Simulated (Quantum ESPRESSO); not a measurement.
# 1T-HfS2, 1 layer, rectangular cell, stepped through strain along the second axis, part 6 of 7

Aim: how the results for 1T-HfS2, 1 layer, rectangular cell change with strain along the second axis.

Quantum ESPRESSO 7.5; plane-wave DFT, PBE, GBRV ultrasoft pseudopotentials.

So far. Step 6 (Bands along a path, -4 %): Along this path the valence top lies at Γ and the conduction bottom at S. Step 7 (Relaxing the ions, -3 %): The relaxation lowers the energy by 3 meV an atom.

### Step 9. Relaxing the ions, 3 %

The input, m7.relax.in:

```
&control
  prefix = 'm7.relax'
  outdir = './out'
  pseudo_dir = './pseudo'
  nstep = 40
  forc_conv_thr = 0.0003
  calculation = 'relax'
  tstress = .true.
/
&system
  ibrav = 0
  nat = 6
  ntyp = 2
  ecutwfc = 50
  ecutrho = 250
  occupations = 'smearing'
  smearing = 'fd'
  degauss = 0.002
/
&electrons
  conv_thr = 1e-09
  mixing_beta = 0.4
  electron_maxstep = 120
  mixing_mode = 'plain'
/
&ions
/
ATOMIC_SPECIES
  S   32.0600  s_pbe_v1.4.uspp.F.UPF
  Hf  178.4900  hf_pbe_v1.uspp.F.UPF
CELL_PARAMETERS angstrom
  3.65470642900000 0.00000000000000 0.00000000000000
  0.00000000000000 6.51738131525000 0.00000000000000
  0.00000000000000 0.00000000000000 18.21215919100000
ATOMIC_POSITIONS crystal
  S   0.500000000000 0.166642535900 0.420767098700
  S   0.000000000000 0.666642506000 0.420767099700
  Hf  0.000000000000 0.000000000000 0.500000000000
  Hf  0.500000000000 0.500000000000 0.500000000000
  S   0.000000000000 0.333357493900 0.579232900300
  S   0.500000000000 0.833357464000 0.579232901300
K_POINTS automatic
  8 4 1 0 0 0
```

The run is started by

```
> OMP_NUM_THREADS=1 mpirun -n 4 pw.x -nk 2 -in m7.relax.in > m7.relax.out
```

The log of the run:

```text
[banner, memory and clock lines left out]
Program PWSCF v.7.5 starts
[...]
Message from routine setup:
[...]
number of electrons       =        48.00
     number of Kohn-Sham states=           29
     kinetic-energy cutoff     =      50.0000  Ry
     charge density cutoff     =     250.0000  Ry
[...]
number of k points=    15  Fermi-Dirac smearing, width (Ry)=  0.0020
[...]
Dense  grid:   195559 G-vectors     FFT dimensions: (  36,  64, 180)
[...]
negative rho (up, down):  2.264E-01 0.000E+00
     Starting wfcs are   42 randomized atomic wfcs
[...]
negative rho (up, down):  2.197E-01 0.000E+00
[...]
estimated scf accuracy    <       2.24816747 Ry
[...]
negative rho (up, down):  2.192E-01 0.000E+00
[...]
estimated scf accuracy    <       0.43315325 Ry
[...]
negative rho (up, down):  2.209E-01 0.000E+00
[...]
estimated scf accuracy    <       0.04498490 Ry
[...]
negative rho (up, down):  2.226E-01 0.000E+00
[...]
estimated scf accuracy    <       0.01838853 Ry
[...]
negative rho (up, down):  2.227E-01 0.000E+00
[...]
estimated scf accuracy    <       0.01390144 Ry
[...]
negative rho (up, down):  2.235E-01 0.000E+00
[...]
estimated scf accuracy    <       0.00050605 Ry
[...]
negative rho (up, down):  2.236E-01 0.000E+00
[...]
estimated scf accuracy    <       0.00019386 Ry
[...]
negative rho (up, down):  2.236E-01 0.000E+00
[...]
estimated scf accuracy    <       0.00000604 Ry
[...]
negative rho (up, down):  2.236E-01 0.000E+00
[...]
estimated scf accuracy    <       0.00000034 Ry
[...]
negative rho (up, down):  2.236E-01 0.000E+00
[...]
estimated scf accuracy    <       0.00000065 Ry
[...]
negative rho (up, down):  2.236E-01 0.000E+00
[...]
estimated scf accuracy    <       0.00000019 Ry
[...]
negative rho (up, down):  2.236E-01 0.000E+00
[...]
estimated scf accuracy    <       0.00000001 Ry
[...]
negative rho (up, down):  2.236E-01 0.000E+00
[...]
estimated scf accuracy    <          3.2E-09 Ry
[...]
negative rho (up, down):  2.236E-01 0.000E+00
[...]
the Fermi energy is    -1.5002 ev
!    total energy              =    -415.01789770 Ry
     estimated scf accuracy    <          3.8E-11 Ry
     smearing contrib. (-TS)   =      -0.00000000 Ry
     internal energy E=F+TS    =    -415.01789770 Ry
[...]
one-electron contribution =   -1241.80885128 Ry
     hartree contribution      =     619.94266870 Ry
     xc contribution           =    -185.11842056 Ry
     ewald contribution        =     391.96670544 Ry
     convergence has been achieved in  14 iterations
     negative rho (up, down):  2.236E-01 0.000E+00
[...]
Total force =     0.021810     Total SCF correction =     0.000003
[...]
negative rho (up, down):  2.236E-01 0.000E+00
[...]
negative rho (up, down):  2.236E-01 0.000E+00
[...]
negative rho (up, down):  2.235E-01 0.000E+00
[...]
estimated scf accuracy    <       0.00003201 Ry
[...]
negative rho (up, down):  2.235E-01 0.000E+00
[...]
estimated scf accuracy    <       0.00000542 Ry
[...]
negative rho (up, down):  2.235E-01 0.000E+00
[...]
estimated scf accuracy    <       0.00000070 Ry
[...]
negative rho (up, down):  2.235E-01 0.000E+00
[...]
estimated scf accuracy    <       0.00000066 Ry
[...]
negative rho (up, down):  2.235E-01 0.000E+00
[...]
estimated scf accuracy    <       0.00000008 Ry
[...]
negative rho (up, down):  2.235E-01 0.000E+00
[...]
estimated scf accuracy    <          3.3E-09 Ry
[...]
negative rho (up, down):  2.235E-01 0.000E+00
[...]
the Fermi energy is    -1.5025 ev
!    total energy              =    -415.01832289 Ry
     estimated scf accuracy    <          2.5E-10 Ry
     smearing contrib. (-TS)   =      -0.00000000 Ry
     internal energy E=F+TS    =    -415.01832289 Ry
[...]
one-electron contribution =   -1243.64986244 Ry
     hartree contribution      =     620.87010992 Ry
     xc contribution           =    -185.13114129 Ry
     ewald contribution        =     392.89257092 Ry
     convergence has been achieved in   7 iterations
     negative rho (up, down):  2.235E-01 0.000E+00
[...]
Total force =     0.017189     Total SCF correction =     0.000035
[...]
negative rho (up, down):  2.235E-01 0.000E+00
[...]
negative rho (up, down):  2.235E-01 0.000E+00
[...]
negative rho (up, down):  2.235E-01 0.000E+00
[...]
estimated scf accuracy    <       0.00003834 Ry
[...]
negative rho (up, down):  2.235E-01 0.000E+00
[...]
estimated scf accuracy    <       0.00000636 Ry
[...]
negative rho (up, down):  2.235E-01 0.000E+00
[...]
estimated scf accuracy    <       0.00000084 Ry
[...]
negative rho (up, down):  2.235E-01 0.000E+00
[...]
estimated scf accuracy    <       0.00000075 Ry
[...]
negative rho (up, down):  2.235E-01 0.000E+00
[...]
estimated scf accuracy    <       0.00000012 Ry
[...]
negative rho (up, down):  2.235E-01 0.000E+00
[...]
estimated scf accuracy    <          4.1E-09 Ry
[...]
negative rho (up, down):  2.235E-01 0.000E+00
[...]
estimated scf accuracy    <          3.1E-10 Ry
[...]
negative rho (up, down):  2.235E-01 0.000E+00
[...]
estimated scf accuracy    <          1.2E-10 Ry
[...]
negative rho (up, down):  2.235E-01 0.000E+00
[...]
the Fermi energy is    -1.5047 ev
!    total energy              =    -415.01867436 Ry
     estimated scf accuracy    <          1.1E-11 Ry
     smearing contrib. (-TS)   =      -0.00000000 Ry
     internal energy E=F+TS    =    -415.01867436 Ry
[...]
one-electron contribution =   -1245.65204709 Ry
     hartree contribution      =     621.87871649 Ry
     xc contribution           =    -185.14500635 Ry
     ewald contribution        =     393.89966260 Ry
     convergence has been achieved in   9 iterations
     negative rho (up, down):  2.235E-01 0.000E+00
[...]
Total force =     0.012131     Total SCF correction =     0.000007
[...]
negative rho (up, down):  2.235E-01 0.000E+00
[...]
negative rho (up, down):  2.235E-01 0.000E+00
[...]
negative rho (up, down):  2.235E-01 0.000E+00
[...]
estimated scf accuracy    <       0.00008361 Ry
[...]
negative rho (up, down):  2.235E-01 0.000E+00
[...]
estimated scf accuracy    <       0.00001150 Ry
[...]
negative rho (up, down):  2.235E-01 0.000E+00
[...]
estimated scf accuracy    <       0.00000178 Ry
[...]
negative rho (up, down):  2.235E-01 0.000E+00
[...]
estimated scf accuracy    <       0.00000104 Ry
[...]
negative rho (up, down):  2.235E-01 0.000E+00
[...]
estimated scf accuracy    <       0.00000030 Ry
[...]
negative rho (up, down):  2.235E-01 0.000E+00
[...]
estimated scf accuracy    <          2.4E-09 Ry
[...]
negative rho (up, down):  2.235E-01 0.000E+00
[...]
estimated scf accuracy    <          5.6E-10 Ry
[...]
negative rho (up, down):  2.235E-01 0.000E+00
[...]
estimated scf accuracy    <          1.1E-10 Ry
[...]
negative rho (up, down):  2.235E-01 0.000E+00
[...]
estimated scf accuracy    <          6.4E-11 Ry
[...]
negative rho (up, down):  2.235E-01 0.000E+00
[...]
the Fermi energy is    -1.5075 ev
!    total energy              =    -415.01897444 Ry
     estimated scf accuracy    <          3.4E-11 Ry
     smearing contrib. (-TS)   =      -0.00000000 Ry
     internal energy E=F+TS    =    -415.01897444 Ry
[...]
one-electron contribution =   -1248.61054830 Ry
     hartree contribution      =     623.36934319 Ry
     xc contribution           =    -185.16554627 Ry
     ewald contribution        =     395.38777694 Ry
     convergence has been achieved in  10 iterations
     negative rho (up, down):  2.235E-01 0.000E+00
[...]
Total force =     0.004749     Total SCF correction =     0.000015
[...]
negative rho (up, down):  2.235E-01 0.000E+00
[...]
negative rho (up, down):  2.235E-01 0.000E+00
[...]
negative rho (up, down):  2.235E-01 0.000E+00
[...]
estimated scf accuracy    <       0.00003109 Ry
[...]
negative rho (up, down):  2.235E-01 0.000E+00
[...]
estimated scf accuracy    <       0.00000478 Ry
[...]
negative rho (up, down):  2.235E-01 0.000E+00
[...]
estimated scf accuracy    <       0.00000069 Ry
[...]
negative rho (up, down):  2.235E-01 0.000E+00
[...]
estimated scf accuracy    <       0.00000043 Ry
[...]
negative rho (up, down):  2.235E-01 0.000E+00
[...]
estimated scf accuracy    <       0.00000023 Ry
[...]
negative rho (up, down):  2.235E-01 0.000E+00
[...]
estimated scf accuracy    <          4.1E-09 Ry
[...]
negative rho (up, down):  2.235E-01 0.000E+00
[...]
estimated scf accuracy    <          9.8E-10 Ry
[...]
negative rho (up, down):  2.235E-01 0.000E+00
[...]
estimated scf accuracy    <          5.5E-11 Ry
[...]
negative rho (up, down):  2.235E-01 0.000E+00
[...]
the Fermi energy is    -1.5086 ev
!    total energy              =    -415.01902668 Ry
     estimated scf accuracy    <          2.9E-11 Ry
     smearing contrib. (-TS)   =      -0.00000000 Ry
     internal energy E=F+TS    =    -415.01902668 Ry
[...]
one-electron contribution =   -1250.34118899 Ry
     hartree contribution      =     624.24126341 Ry
     xc contribution           =    -185.17756897 Ry
     ewald contribution        =     396.25846787 Ry
     convergence has been achieved in   9 iterations
     negative rho (up, down):  2.235E-01 0.000E+00
[...]
Total force =     0.001765     Total SCF correction =     0.000011
[...]
negative rho (up, down):  2.235E-01 0.000E+00
[...]
negative rho (up, down):  2.235E-01 0.000E+00
[...]
negative rho (up, down):  2.235E-01 0.000E+00
[...]
estimated scf accuracy    <       0.00000024 Ry
[...]
negative rho (up, down):  2.235E-01 0.000E+00
[...]
estimated scf accuracy    <       0.00000003 Ry
[...]
negative rho (up, down):  2.235E-01 0.000E+00
[...]
estimated scf accuracy    <          3.4E-09 Ry
[...]
negative rho (up, down):  2.235E-01 0.000E+00
[...]
estimated scf accuracy    <          7.0E-10 Ry
[...]
negative rho (up, down):  2.235E-01 0.000E+00
[...]
estimated scf accuracy    <          1.2E-10 Ry
[...]
negative rho (up, down):  2.235E-01 0.000E+00
[...]
the Fermi energy is    -1.5081 ev
!    total energy              =    -415.01902961 Ry
     estimated scf accuracy    <          7.2E-12 Ry
     smearing contrib. (-TS)   =      -0.00000000 Ry
     internal energy E=F+TS    =    -415.01902961 Ry
[...]
one-electron contribution =   -1250.34381915 Ry
     hartree contribution      =     624.24258554 Ry
     xc contribution           =    -185.17755045 Ry
     ewald contribution        =     396.25975445 Ry
     convergence has been achieved in   6 iterations
     negative rho (up, down):  2.235E-01 0.000E+00
[...]
Total force =     0.001496     Total SCF correction =     0.000002
[...]
negative rho (up, down):  2.235E-01 0.000E+00
[...]
WARNING: bfgs curvature condition failed, Theta= 0.972
[...]
negative rho (up, down):  2.235E-01 0.000E+00
[...]
negative rho (up, down):  2.235E-01 0.000E+00
[...]
estimated scf accuracy    <       0.00000030 Ry
[...]
negative rho (up, down):  2.235E-01 0.000E+00
[...]
estimated scf accuracy    <       0.00000004 Ry
[...]
negative rho (up, down):  2.235E-01 0.000E+00
[...]
estimated scf accuracy    <          5.7E-09 Ry
[...]
negative rho (up, down):  2.235E-01 0.000E+00
[...]
estimated scf accuracy    <          1.6E-09 Ry
[...]
negative rho (up, down):  2.235E-01 0.000E+00
[...]
estimated scf accuracy    <          4.1E-10 Ry
[...]
negative rho (up, down):  2.235E-01 0.000E+00
[...]
estimated scf accuracy    <          5.8E-11 Ry
[...]
negative rho (up, down):  2.235E-01 0.000E+00
[...]
estimated scf accuracy    <          7.9E-11 Ry
[...]
negative rho (up, down):  2.235E-01 0.000E+00
[...]
the Fermi energy is    -1.5075 ev
!    total energy              =    -415.01903242 Ry
     estimated scf accuracy    <          2.9E-12 Ry
     smearing contrib. (-TS)   =      -0.00000000 Ry
     internal energy E=F+TS    =    -415.01903242 Ry
[...]
one-electron contribution =   -1250.29972947 Ry
     hartree contribution      =     624.22030233 Ry
     xc contribution           =    -185.17719991 Ry
     ewald contribution        =     396.23759464 Ry
     convergence has been achieved in   8 iterations
     negative rho (up, down):  2.235E-01 0.000E+00
[...]
Total force =     0.001156     Total SCF correction =     0.000003
[...]
negative rho (up, down):  2.235E-01 0.000E+00
[...]
negative rho (up, down):  2.235E-01 0.000E+00
[...]
negative rho (up, down):  2.235E-01 0.000E+00
[...]
estimated scf accuracy    <       0.00000068 Ry
[...]
negative rho (up, down):  2.235E-01 0.000E+00
[...]
estimated scf accuracy    <       0.00000010 Ry
[...]
negative rho (up, down):  2.235E-01 0.000E+00
[...]
estimated scf accuracy    <       0.00000001 Ry
[...]
negative rho (up, down):  2.235E-01 0.000E+00
[...]
estimated scf accuracy    <          3.4E-09 Ry
[...]
negative rho (up, down):  2.235E-01 0.000E+00
[...]
estimated scf accuracy    <          5.9E-10 Ry
[...]
negative rho (up, down):  2.235E-01 0.000E+00
[...]
estimated scf accuracy    <          8.5E-11 Ry
[...]
negative rho (up, down):  2.235E-01 0.000E+00
[...]
estimated scf accuracy    <          1.6E-10 Ry
[...]
negative rho (up, down):  2.235E-01 0.000E+00
[...]
the Fermi energy is    -1.5066 ev
!    total energy              =    -415.01903530 Ry
     estimated scf accuracy    <          6.5E-12 Ry
     smearing contrib. (-TS)   =      -0.00000000 Ry
     internal energy E=F+TS    =    -415.01903530 Ry
[...]
one-electron contribution =   -1250.22141737 Ry
     hartree contribution      =     624.18074550 Ry
     xc contribution           =    -185.17658978 Ry
     ewald contribution        =     396.19822635 Ry
     convergence has been achieved in   8 iterations
     negative rho (up, down):  2.235E-01 0.000E+00
[...]
Total force =     0.000639     Total SCF correction =     0.000005
[...]
negative rho (up, down):  2.235E-01 0.000E+00
[...]
```

It took 8 min on 4 MPI ranks of Arm Neoverse V1, shared host; peak memory 1.7 GiB.

The steps of the relaxation:

| step | energy less that of the first step (eV) | largest force (eV/Å) |
| --- | --- | --- |
| 1 | 0.0000 | 0.2804 |
| 2 | -0.0058 | 0.2210 |
| 3 | -0.0106 | 0.1560 |
| 4 | -0.0146 | 0.0610 |
| 5 | -0.0154 | 0.0227 |
| 6 | -0.0154 | 0.0192 |
| 7 | -0.0154 | 0.0149 |
| 8 | -0.0155 | 0.0082 |

The atoms that moved most (Å):

| atom | dx | dy | dz | length |
| --- | --- | --- | --- | --- |
| S6 | 0.000 | -0.011 | -0.026 | 0.028 |
| S1 | 0.000 | 0.011 | 0.026 | 0.028 |
| S2 | 0.000 | 0.011 | 0.026 | 0.028 |
| S5 | 0.000 | -0.011 | -0.026 | 0.028 |

The relaxation lowers the energy by 3 meV an atom.

Numbers from this step:

```
free energy  : -5646.6216 eV
Fermi energy : -1.507 eV
```

### Step 10. Self-consistent run, 3 %

The input, m7.scf.in:

```
&control
  prefix = 'm7.scf'
  outdir = './out'
  pseudo_dir = './pseudo'
  calculation = 'scf'
  tprnfor = .true.
/
&system
  ibrav = 0
  nat = 6
  ntyp = 2
  ecutwfc = 40
  ecutrho = 200
  occupations = 'smearing'
  smearing = 'fd'
  degauss = 0.002
  nbnd = 28
/
&electrons
  conv_thr = 1e-09
  mixing_beta = 0.4
  electron_maxstep = 120
  mixing_mode = 'plain'
/
ATOMIC_SPECIES
  S   32.0600  s_pbe_v1.4.uspp.F.UPF
  Hf  178.4900  hf_pbe_v1.uspp.F.UPF
CELL_PARAMETERS angstrom
  3.65470642900000 0.00000000000000 0.00000000000000
  0.00000000000000 6.51738131525000 0.00000000000000
  0.00000000000000 0.00000000000000 18.21215919100000
ATOMIC_POSITIONS crystal
  S   0.500000000000 0.168283722700 0.422171839400
  S   0.000000000000 0.668283710600 0.422171836600
  Hf  0.000000000000 0.000000000000 0.500000000000
  Hf  0.500000000000 0.500000000000 0.500000000000
  S   0.000000000000 0.331716289300 0.577828163400
  S   0.500000000000 0.831716277200 0.577828160600
K_POINTS automatic
  8 4 1 0 0 0
```

The run is started by

```
> OMP_NUM_THREADS=1 mpirun -n 4 pw.x -nk 2 -in m7.scf.in > m7.scf.out
```

The log of the run:

```text
[banner, memory and clock lines left out]
Program PWSCF v.7.5 starts
[...]
Message from routine setup:
[...]
number of electrons       =        48.00
     number of Kohn-Sham states=           28
     kinetic-energy cutoff     =      40.0000  Ry
     charge density cutoff     =     200.0000  Ry
[...]
number of k points=    15  Fermi-Dirac smearing, width (Ry)=  0.0020
[...]
Dense  grid:   139947 G-vectors     FFT dimensions: (  32,  60, 160)
[...]
negative rho (up, down):  2.344E-01 0.000E+00
     Starting wfcs are   42 randomized atomic wfcs
[...]
negative rho (up, down):  2.258E-01 0.000E+00
[...]
estimated scf accuracy    <       2.25765718 Ry
[...]
negative rho (up, down):  2.247E-01 0.000E+00
[...]
estimated scf accuracy    <       0.42190028 Ry
[...]
negative rho (up, down):  2.261E-01 0.000E+00
[...]
estimated scf accuracy    <       0.04226619 Ry
[...]
negative rho (up, down):  2.278E-01 0.000E+00
[...]
estimated scf accuracy    <       0.01702262 Ry
[...]
negative rho (up, down):  2.276E-01 0.000E+00
[...]
estimated scf accuracy    <       0.01198729 Ry
[...]
negative rho (up, down):  2.283E-01 0.000E+00
[...]
estimated scf accuracy    <       0.00043218 Ry
[...]
negative rho (up, down):  2.284E-01 0.000E+00
[...]
estimated scf accuracy    <       0.00031193 Ry
[...]
negative rho (up, down):  2.283E-01 0.000E+00
[...]
estimated scf accuracy    <       0.00001342 Ry
[...]
negative rho (up, down):  2.283E-01 0.000E+00
[...]
estimated scf accuracy    <       0.00000159 Ry
[...]
negative rho (up, down):  2.283E-01 0.000E+00
[...]
estimated scf accuracy    <       0.00000066 Ry
[...]
negative rho (up, down):  2.283E-01 0.000E+00
[...]
estimated scf accuracy    <       0.00000042 Ry
[...]
negative rho (up, down):  2.283E-01 0.000E+00
[...]
estimated scf accuracy    <          5.4E-09 Ry
[...]
negative rho (up, down):  2.283E-01 0.000E+00
[...]
the Fermi energy is    -1.5763 ev
!    total energy              =    -415.01789080 Ry
     estimated scf accuracy    <          2.5E-10 Ry
     smearing contrib. (-TS)   =      -0.00000000 Ry
     internal energy E=F+TS    =    -415.01789080 Ry
[...]
one-electron contribution =   -1250.18925757 Ry
     hartree contribution      =     624.15564688 Ry
     xc contribution           =    -185.18250650 Ry
     ewald contribution        =     396.19822639 Ry
     convergence has been achieved in  13 iterations
     negative rho (up, down):  2.283E-01 0.000E+00
[...]
Total force =     0.000559     Total SCF correction =     0.000014
[...]
```

It took 61 s on 4 MPI ranks; peak memory 1.3 GiB.

Numbers from this step:

- free energy: -5646.6061 eV
- Fermi energy: -1.576 eV
- valence top, on the run's zero: -2.241 eV
- conduction bottom, on the run's zero: -0.8080 eV
- gap by band count: 1.433 eV

[end of part 6 of 7]

[Logs are printed without paths, hosts, clocks, repeated set-up lines and the standing remarks that a program may print on its own settings, such as how far it seeks lower states.]

[Hosts, paths, dates, database ids (printed as entryN), source tags and the programs' standing remarks are cut or masked in the printed files.]

[Maps of the electrostatic potential energy from the unnamed code leave out the sawtooth potential of an applied field or a dipole correction, so their vacuum need not be flat; planar profiles and work functions include it.]
